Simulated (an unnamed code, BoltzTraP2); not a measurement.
# KNaF2 (invented, alpha-NaFeO2 type): deformation potentials from strained cells

What does a small strain do to the gap and valleys of KNaF2 (invented, alpha-NaFeO2 type)? The cell was relaxed beforehand at this level; its volume lies 5.0 % under that of the starting entry.

Program: the unnamed code. Level of theory: DFT PBEsol, scalar-relativistic, plane waves, PAW. Results are calculated unless marked as measured.

## 1. The starting structure

Symmetry: R-3m, No. 166, trigonal system. The conventional cell has a = 3.499 Å, b = 3.499 Å, c = 17.409 Å, α = 90.00°, β = 90.00°, γ = 120.00°. Nearest to Na lie 6 F at 2.39 Å. K has 6 F at 2.59 Å nearest. F has 3 Na at 2.39 Å and 3 K at 2.59 Å nearest. Farther neighbours and most contacts between anions are not listed.

Structure file:

```cif
data_structure
_symmetry_space_group_name_H-M 'P 1'
_symmetry_Int_Tables_number 1
_cell_length_a 6.1447
_cell_length_b 6.1447
_cell_length_c 6.1447
_cell_angle_alpha 33.083
_cell_angle_beta 33.083
_cell_angle_gamma 33.083
_cell_volume 61.53
loop_
_atom_site_label
_atom_site_type_symbol
_atom_site_fract_x
_atom_site_fract_y
_atom_site_fract_z
_atom_site_occupancy
Na1 Na 0.00000 0.00000 0.00000 1
K2 K 0.50000 0.50000 0.50000 1
F3 F 0.26005 0.26005 0.26005 1
F4 F 0.73995 0.73995 0.73995 1
```

## 2. Tight relaxation

The runs that follow take small differences, which need a base closer to rest than an ordinary relaxation gives.

Contents of input.yaml:

```yaml
crystal:
  lattice:
    - [1.7494710537, 1.0100575838, 5.8031572922]
    - [-1.7494710537, 1.0100575838, 5.8031572922]
    - [0.0, -2.0201151676, 5.8031572922]
  atoms:
    - { symbol: Na, position: [1.0, 0.0, 0.0] }
    - { symbol: K, position: [0.5, 0.5, 0.5] }
    - { symbol: F, position: [0.2600452023, 0.2600452023, 0.2600452023] }
    - { symbol: F, position: [0.7399547977, 0.7399547977, 0.7399547977] }
kpoints:
  mp_grid: { grid: [9, 9, 9] }
hamiltonian:
  xc: pbesol
scf:
  occupations: { method: fixed }
output:
  forces: true
  stress: true
  eigenvalues: true
relax:
  adjacent_minimum: "off"
  f_tol: 0.001
  max_steps: 60
  cell: { stress_tol: 0.01 }
```

Command:

```
> dft run input.yaml --threads 2 --pin off --max-ram 5120MiB --backend cpu --events-out ev --progress --plain --runs-dir out
```

Numbers of over 12 decimals in the logs are rounded to 6 here.

The program printed:

```text
[...]
cell:  # Å, volume = 61.5088 Å³
    - [1.749234, 1.009921, 5.802972]
    - [-1.749234, 1.009921, 5.802972]
    - [0, -2.019842, 5.802972]
  atoms:
    - { symbol: Na, position: [1.0, 0.0, 1.1102230246251565e-16] }
    - { symbol: K, position: [0.5, 0.5, 0.500000] }
    - { symbol: F, position: [0.260006, 0.260006, 0.260006] }
    - { symbol: F, position: [0.739994, 0.739994, 0.739994] }
[key lines of the parts left out:]
SCF converged after 6 iterations
Free energy (F): -4597.898100 eV
Fermi energy:    1.433618 eV
P = ⅓ Tr σ = -0.0010 GPa (-0.010 kbar)
```

Wall time 9.4 s (2 threads of Arm Neoverse V2, shared host); peak memory 0.38 GiB; 18 s of CPU time.

Little changed from the start: no atom moved by 0.005 Å and no cell edge by 0.1 %.

Numbers from this step:

```yaml
free_energy: -4597.8981 eV
pressure: -0.001028 GPa
energy_per_atom: -1149.4745 eV
volume_per_atom: 15.38 Å³
vbm_k: 0, 0, 0
cbm_k: 0, 0, 0
gap_on_the_ground_state_mesh: 6.084 eV
direct_gap_on_the_ground_state_mesh: 6.084 eV
```

## 3. Effective masses

Central differences along 13 directions give the curvature at each extremum. Two step lengths are used, which the caption names.

Contents of input.yaml:

```yaml
crystal:
  lattice:
    - [1.749234452, 1.0099209817, 5.8029721076]
    - [-1.749234452, 1.0099209817, 5.8029721076]
    - [0.0, -2.0198419634, 5.8029721076]
  atoms:
    - { symbol: Na, position: [1.0, 0.0, 0.0] }
    - { symbol: K, position: [0.5, 0.5, 0.5] }
    - { symbol: F, position: [0.2600061234, 0.2600061234, 0.2600061234] }
    - { symbol: F, position: [0.7399938766, 0.7399938766, 0.7399938766] }
kpoints:
  mp_grid: { grid: [9, 9, 9] }
hamiltonian:
  xc: pbesol
scf:
  occupations: { method: gaussian, width: 0.01 }
  n_extra_bands: 10
output:
  eigenvalues: true
  eigenstates:
    kpoints:
      - [0.0, 0.0, 0.0]
      - [0.002227194, -0.002227194, 0.0]
      - [0.001285871, 0.001285871, -0.002571743]
      - [0.007388574, 0.007388574, 0.007388574]
      - [0.002484113, -0.000665616, -0.001818497]
      - [0.000665616, -0.002484113, 0.001818497]
      - [0.006799375, 0.003649646, 0.00522451]
      - [-0.003649646, -0.006799375, -0.00522451]
      [... 151 more points cut here ...]
checkpoint:
  read: start.run
  write: ck
  compress: false
  write_wavefunctions: false
  write_every: 100000
```

The program printed:

```text
Warning: checkpoint.read: basis.xc_grid differs: saved 2, current 1 (points along each axis for each point of the dense box; where the key is left out runs that use forces, runs that use the stress, dielectric runs by a finite field, finite-displacement phonons, runs of phonons.displacement_patterns under a GGA or a meta-GGA, phonons by method: dfpt, dielectric runs by the response, runs on support functions, runs on [...]
[...]
--- Band table (eV; the first three rows and the last of 85) ---
  k-point 0: bands = [... 12 lower, 1.0712, 1.3824, 1.3824, 1.4337, 7.5181, 10.6888, 11.8968, 12.8509, ... 6 higher]
  k-point 1: bands = [... 12 lower, 1.0629, 1.2298, 1.3647, 1.3944, 7.8892, 10.8337, 11.6915, 12.9220, ... 6 higher]
  k-point 2: bands = [... 12 lower, 0.9830, 1.0346, 1.3018, 1.3265, 8.8275, 10.8195, 11.7221, 13.0841, ... 6 higher]
  k-point 84: bands = [... 12 lower, 1.1854, 1.2331, 1.2393, 1.2419, 9.2342, 9.4863, 11.4091, 12.4514, ... 6 higher]
[key lines of the parts left out:]
SCF converged after 3 iterations
Free energy (F): -4597.898239 eV
Fermi energy:    4.475912 eV
```

Elapsed: 5.8 s, on 2 threads; peak memory 0.37 GiB.

Numbers from this step:

* free energy: -4597.8982 eV
* energy per atom: -1149.4746 eV
* gap: 6.084 eV
* least direct gap at the extrema: 6.084 eV

Principal masses from central differences at 0.008 and 0.03 1/Å; none where several bands meet, where no mass tensor could be fitted or where the gap at the point is too small for a parabola. Band extrema:

| band | point | k1 | k2 | k3 | valleys in the zone | degeneracy | E - E_VBM (eV) | direct gap there (eV) | m1 (m_e) | m2 (m_e) | m3 (m_e) | DOS mass of one valley (m_e) | conductivity mass (m_e) | non-parabolicity (1/eV) |
| --- | --- | --- | --- | --- | --- | --- | --- | --- | --- | --- | --- | --- | --- | --- |
| conduction | Γ | 0 | 0 | 0 | 1 | 1 | 6.084 | 6.084 | 0.534 | 0.534 | 0.559 | 0.542 | 0.542 | - |
| valence | Γ | 0 | 0 | 0 | 1 | 1 | 0 | 6.084 | 1.26 | 4.84 | 4.84 | 3.09 | 2.49 | - |
| valence | (0.24,0.36,0.61) | 0.2411 | 0.3552 | -0.39 | 12 | 1 | -0.1002 | 9.085 | 2.23 | 9.19 | 16.3 | 6.93 | 4.84 | - |

The refined gap is 6.084 eV, within a few meV of the value on the ground-state mesh.

## 4. Strained cell: uniform, +0.5 %

Uniform scaling of the cell gives the volume potentials and the stiffness against it.

The cell differs from the one that the last finished run ended in (a 6.144 → 6.175 Å, b 6.144 → 6.175 Å, c 6.144 → 6.175 Å).

Contents of input.yaml:

```yaml
crystal:
  lattice:
    - [1.7579806242, 1.0149705866, 5.8319869681]
    - [-1.7579806242, 1.0149705866, 5.8319869681]
    - [0.0, -2.0299411732, 5.8319869681]
  atoms:
    - { symbol: Na, position: [1.0, 0.0, 0.0] }
    - { symbol: K, position: [0.5, 0.5, 0.5] }
    - { symbol: F, position: [0.2600061234, 0.2600061234, 0.2600061234] }
    - { symbol: F, position: [0.7399938766, 0.7399938766, 0.7399938766] }
kpoints:
  mp_grid: { grid: [6, 6, 6] }
hamiltonian:
  xc: pbesol
scf:
  occupations: { method: gaussian, width: 0.01 }
  n_extra_bands: 7
output:
  forces: true
  stress: true
  eigenvalues: true
  eigenstates: { kpoints: [[0.0, 0.0, 0.0], [0.0, 0.0, 0.0]] }
  write_potential: true
  volumetric_format: npy
relax:
  adjacent_minimum: "off"
  f_tol: 0.002
  max_steps: 30
```

The program printed:

```text
[...]
--- Relaxed structure (3 steps of the walk, 3 accepted, 0 SCFs on fresh bases) ---
  F+E_penalty+E_count = -4597.89643342 eV   max|allowed force component| = 5.330e-4 eV/Å
  atoms:
    - { symbol: Na, position: [1.0, 0.0, 5.551115123125783e-17] }
    - { symbol: K, position: [0.5, 0.5, 0.5] }
    - { symbol: F, position: [0.259828, 0.259828, 0.259828] }
    - { symbol: F, position: [0.740172, 0.740172, 0.740172] }
[key lines of the parts left out:]
SCF converged after 2 iterations
Free energy (F): -4597.896433 eV
Fermi energy:    4.326826 eV
P = ⅓ Tr σ = -0.5596 GPa (-5.596 kbar)
```

Elapsed: 4 s, on 2 threads; peak memory 0.34 GiB; 7.6 s of CPU time.

Hardly anything moved in the relaxation; the energy changed by under 0.2 meV an atom.

From the run's Fermi level; bands 1 to 16 are filled. Levels at the listed points:

| k1 | k2 | k3 | band 14 (eV) | band 15 (eV) | band 16 (eV) | band 17 (eV) | band 18 (eV) | band 19 (eV) |
| --- | --- | --- | --- | --- | --- | --- | --- | --- |
| 0 | 0 | 0 | -3.054 | -3.054 | -3.006 | 3.006 | 6.208 | 7.364 |
| 0 | 0 | 0 | -3.054 | -3.054 | -3.006 | 3.006 | 6.208 | 7.364 |

The pressure is -0.56 GPa.

## 5. Strained cell: uniform, -0.5 %

The opposite sign, so that central differences cancel the even orders.

The cell differs from the one that the last finished run ended in (a 6.175 → 6.114 Å, b 6.175 → 6.114 Å, c 6.175 → 6.114 Å).

Edit input.yaml of step 4 so:

```diff
@@ -2,5 +2,5 @@
   lattice:
-    - [1.7579806242, 1.0149705866, 5.8319869681]
-    - [-1.7579806242, 1.0149705866, 5.8319869681]
-    - [0.0, -2.0299411732, 5.8319869681]
+    - [1.7404882797, 1.0048713768, 5.773957247]
+    - [-1.7404882797, 1.0048713768, 5.773957247]
+    - [0.0, -2.0097427536, 5.773957247]
   atoms:
```

The program printed:

```text
[...]
Crystal: 4 atoms, lattice volume = 60.591 Å³
Basis set: ecut = 420 eV, 1207 PW (Γ), FFT grids on a1−a2, a2, −a2+a3, exchange–correlation on 48×90×48 points (8 copies of the dense FFT grid, shifted against one another)
Bands: 23, of which v1, the nominal top of the filled ones, is band 16 counted from 1 (15 counted from 0)
Symmetry: 12 space group operations
[...]
--- Relaxed structure (3 steps of the walk, 3 accepted, 0 SCFs on fresh bases) ---
  F+E_penalty+E_count = -4597.89651822 eV   max|allowed force component| = 1.374e-3 eV/Å
  atoms:
    - { symbol: Na, position: [1.0, -5.551115123125783e-17, 0.0] }
    - { symbol: K, position: [0.5, 0.5, 0.5] }
    - { symbol: F, position: [0.260174, 0.260174, 0.260174] }
    - { symbol: F, position: [0.739826, 0.739826, 0.739826] }
[key lines of the parts left out:]
SCF converged after 3 iterations
Free energy (F): -4597.896518 eV
Fermi energy:    4.628455 eV
P = ⅓ Tr σ = 0.6039 GPa (6.039 kbar)
```

It took 3.5 s on 2 threads; peak memory 0.34 GiB; 6.6 s of CPU time.

No atom moved by 0.005 Å in the relaxation.

From the run's Fermi level; bands 1 to 16 are filled. Levels at the listed points:

| k1 | k2 | k3 | band 14 (eV) | band 15 (eV) | band 16 (eV) | band 17 (eV) | band 18 (eV) | band 19 (eV) |
| --- | --- | --- | --- | --- | --- | --- | --- | --- |
| 0 | 0 | 0 | -3.134 | -3.134 | -3.079 | 3.079 | 6.217 | 7.478 |
| 0 | 0 | 0 | -3.134 | -3.134 | -3.079 | 3.079 | 6.217 | 7.478 |

The pressure is 0.60 GPa.

## 6. Strained cell: along x, +0.5 %

A stretch along x gives the potentials and stresses for that axis.

Edit input.yaml of step 5 so:

```diff
@@ -2,5 +2,5 @@
   lattice:
-    - [1.7404882797, 1.0048713768, 5.773957247]
-    - [-1.7404882797, 1.0048713768, 5.773957247]
-    - [0.0, -2.0097427536, 5.773957247]
+    - [1.7579806242, 1.0099209817, 5.8029721076]
+    - [-1.7579806242, 1.0099209817, 5.8029721076]
+    - [0.0, -2.0198419634, 5.8029721076]
   atoms:
```

The program printed:

```text
[...]
Crystal: 4 atoms, lattice volume = 61.816 Å³
Basis set: ecut = 420 eV, 1217 PW (Γ), FFT grids on a1−a2, a2, −a2+a3, exchange–correlation on 48×90×48 points (8 copies of the dense FFT grid, shifted against one another)
Bands: 23, of which v1, the nominal top of the filled ones, is band 16 counted from 1 (15 counted from 0)
Symmetry: 4 space group operations
[...]
--- Relaxed structure (3 steps of the walk, 3 accepted, 0 SCFs on fresh bases) ---
  F+E_penalty+E_count = -4597.89772558 eV   max|allowed force component| = 6.670e-4 eV/Å
  atoms:
    - { symbol: Na, position: [1.0, 0.0, 5.551115123125783e-17] }
    - { symbol: K, position: [0.500000, 0.500000, 0.500000] }
    - { symbol: F, position: [0.259549, 0.259549, 0.260750] }
    - { symbol: F, position: [0.740451, 0.740451, 0.739250] }
[key lines of the parts left out:]
SCF converged after 5 iterations
Free energy (F): -4597.897726 eV
Fermi energy:    4.426739 eV
P = ⅓ Tr σ = -0.1858 GPa (-1.858 kbar)
```

Wall time 7.7 s (2 threads); peak memory 0.37 GiB; 15 s of CPU time.

No atom moved by 0.005 Å in the relaxation.

From the run's Fermi level; bands 1 to 16 are filled. Levels at the listed points:

| k1 | k2 | k3 | band 14 (eV) | band 15 (eV) | band 16 (eV) | band 17 (eV) | band 18 (eV) | band 19 (eV) |
| --- | --- | --- | --- | --- | --- | --- | --- | --- |
| 0 | 0 | 0 | -3.086 | -3.081 | -3.029 | 3.029 | 6.223 | 7.405 |
| 0 | 0 | 0 | -3.086 | -3.081 | -3.029 | 3.029 | 6.223 | 7.405 |

## 7. Strained cell: along x, -0.5 %

The opposite sign, so that central differences cancel the even orders.

Edit input.yaml of step 6 so:

```diff
@@ -2,4 +2,4 @@
   lattice:
-    - [1.7579806242, 1.0099209817, 5.8029721076]
-    - [-1.7579806242, 1.0099209817, 5.8029721076]
+    - [1.7404882797, 1.0099209817, 5.8029721076]
+    - [-1.7404882797, 1.0099209817, 5.8029721076]
     - [0.0, -2.0198419634, 5.8029721076]
```

The program printed:

```text
[...]
Crystal: 4 atoms, lattice volume = 61.201 Å³
Basis set: ecut = 420 eV, 1209 PW (Γ), FFT grids on a1−a2, a2, −a2+a3, exchange–correlation on 48×90×48 points (8 copies of the dense FFT grid, shifted against one another)
Bands: 23, of which v1, the nominal top of the filled ones, is band 16 counted from 1 (15 counted from 0)
Symmetry: 4 space group operations
[...]
--- Relaxed structure (3 steps of the walk, 3 accepted, 0 SCFs on fresh bases) ---
  F+E_penalty+E_count = -4597.89771609 eV   max|allowed force component| = 6.327e-4 eV/Å
  atoms:
    - { symbol: Na, position: [1.0, 1.1102230246251565e-16, 5.551115123125783e-17] }
    - { symbol: K, position: [0.500000, 0.500000, 0.500000] }
    - { symbol: F, position: [0.260451, 0.260451, 0.259276] }
    - { symbol: F, position: [0.739549, 0.739549, 0.740724] }
[key lines of the parts left out:]
SCF converged after 5 iterations
Free energy (F): -4597.897716 eV
Fermi energy:    4.525298 eV
P = ⅓ Tr σ = 0.1901 GPa (1.901 kbar)
```

Run time: 7.1 s. Hardware: 2 threads; peak memory 0.37 GiB; 14 s of CPU time.

No atom moved by 0.005 Å in the relaxation.

From the run's Fermi level; bands 1 to 16 are filled. Levels at the listed points:

| k1 | k2 | k3 | band 14 (eV) | band 15 (eV) | band 16 (eV) | band 17 (eV) | band 18 (eV) | band 19 (eV) |
| --- | --- | --- | --- | --- | --- | --- | --- | --- |
| 0 | 0 | 0 | -3.106 | -3.101 | -3.055 | 3.055 | 6.203 | 7.436 |
| 0 | 0 | 0 | -3.106 | -3.101 | -3.055 | 3.055 | 6.203 | 7.436 |

[end of part 1 of 2]

[Launcher and loader lines and one remark on files are left out of these logs.]

[Logs are printed without paths, hosts, clocks, repeated set-up lines and the standing remarks that a program may print on its own settings, such as how far it seeks lower states.]

[Hosts, paths, dates, database ids (printed as entryN), source tags and the programs' standing remarks are cut or masked in the printed files.]
